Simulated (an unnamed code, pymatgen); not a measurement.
**What cell gives these lines?**

A single-phase powder gives the lines below with neutrons of λ = 1.594 Å (absorption by In left out). Its formula is InCu2SiS4. Its calculated density is 4.06 g/cm³.

The pattern is calculated, not measured: kinematic powder neutron diffraction, constant wavelength, bound coherent scattering lengths of natural elements, Lorentz factor 1/(sin² θ cos θ), nuclear scattering alone (pymatgen; isotropic B of 0.45 Å² (In), 0.5 Å² (Cu), 0.49 Å² (S) and 0.54 Å² (Si)). Listed are lines of intensity 0.5 or more between 0° and 55°.

| 2θ (°) | I |
| --- | --- |
| 18.453 | 1.5 |
| 18.788 | 7.1 |
| 22.510 | 5.3 |
| 29.480 | 100.0 |
| 32.046 | 12.2 |
| 32.646 | 0.7 |
| 37.231 | 3.8 |
| 37.407 | 3.2 |
| 38.106 | 3.7 |
| 44.710 | 4.9 |
| 45.954 | 33.6 |
| 46.399 | 1.8 |
| 49.923 | 1.5 |
| 50.062 | 4.4 |
| 50.618 | 59.7 |
| 51.753 | 4.5 |

**Task.** Index the lines, give the cell and say what the absences tell of the space group.

The lines index on tetragonal axes, where 1/d² = (h² + k²)/a² + l²/c². Least squares over the listed lines gives 1/a² = 0.029986 and 1/c² = 0.010485 Å⁻².

| 2θ (°) | 1/d² obs | hkl | 1/d² calc |
| --- | --- | --- | --- |
| 18.453 | 0.04047 | 101 | 0.04047 |
| 18.788 | 0.04194 | 002 | 0.04194 |
| 22.510 | 0.05997 | 110 | 0.05997 |
| 29.480 | 0.10191 | 112 | 0.10191 |
| 32.046 | 0.11994 | 200 | 0.11995 |
| 32.646 | 0.12435 | 103 | 0.12435 |
| 37.231 | 0.16042 | 211 | 0.16042 |
| 37.407 | 0.16188 | 202 | 0.16189 |
| 38.106 | 0.16776 | 004 | 0.16776 |
| 44.710 | 0.22774 | 114 | 0.22774 |
| 45.954 | 0.23989 | 220 | 0.23989 |
| 46.399 | 0.24430 | 213 | 0.24430 |
| 49.923 | 0.28037 | 301 | 0.28036 |
| 50.062 | 0.28183 | 222 | 0.28183 |
| 50.618 | 0.28771 | 204 | 0.28771 |
| 51.753 | 0.29986 | 310 | 0.29986 |

Cell: a = 5.7748 Å, c = 9.7658 Å; volume 325.7 Å³.

All indices obey h+k+l=2n, so the lattice is body-centred (I). The space group sets no further condition on zones or rows. Absences alone leave I4, I-4, I4/m, I422, I4mm, I-4m2, I-42m and I4/mmm; intensities must choose among them.

Z = ρV/(1.6605 M) = 4.06 × 325.7/(1.6605 × 398.26) = 2.00, so Z = 2.

The structure behind the pattern is InCu₂SiS₄ in I-42m (no. 121):

```csv
site,atom,x,y,z
2a,In,0,0,0
4d,Cu,1/2,0,1/4
8i,S,0.7918,0.7918,0.3638
2b,Si,1/2,1/2,0
```

A made-up structure: cell and coordinates come from a PBE relaxation of a made-up starting structure.

Run times and hardware (InCu2SiS4), all on 4 threads of Arm Neoverse V1, shared host:

| program | run | level | atoms | k-mesh | cutoff | wall time |
| --- | --- | --- | --- | --- | --- | --- |
| pymatgen | neutron powder pattern | – | – | – | – | 1.5 s |
| unnamed code | cell relaxation | PBE, spin-polarised | 8 | 7×7×7 | 420 eV | 2.6 min |

[Logs are printed without paths, hosts, clocks, repeated set-up lines and the standing remarks that a program may print on its own settings, such as how far it seeks lower states.]

[A formula made up here can match a known compound.]
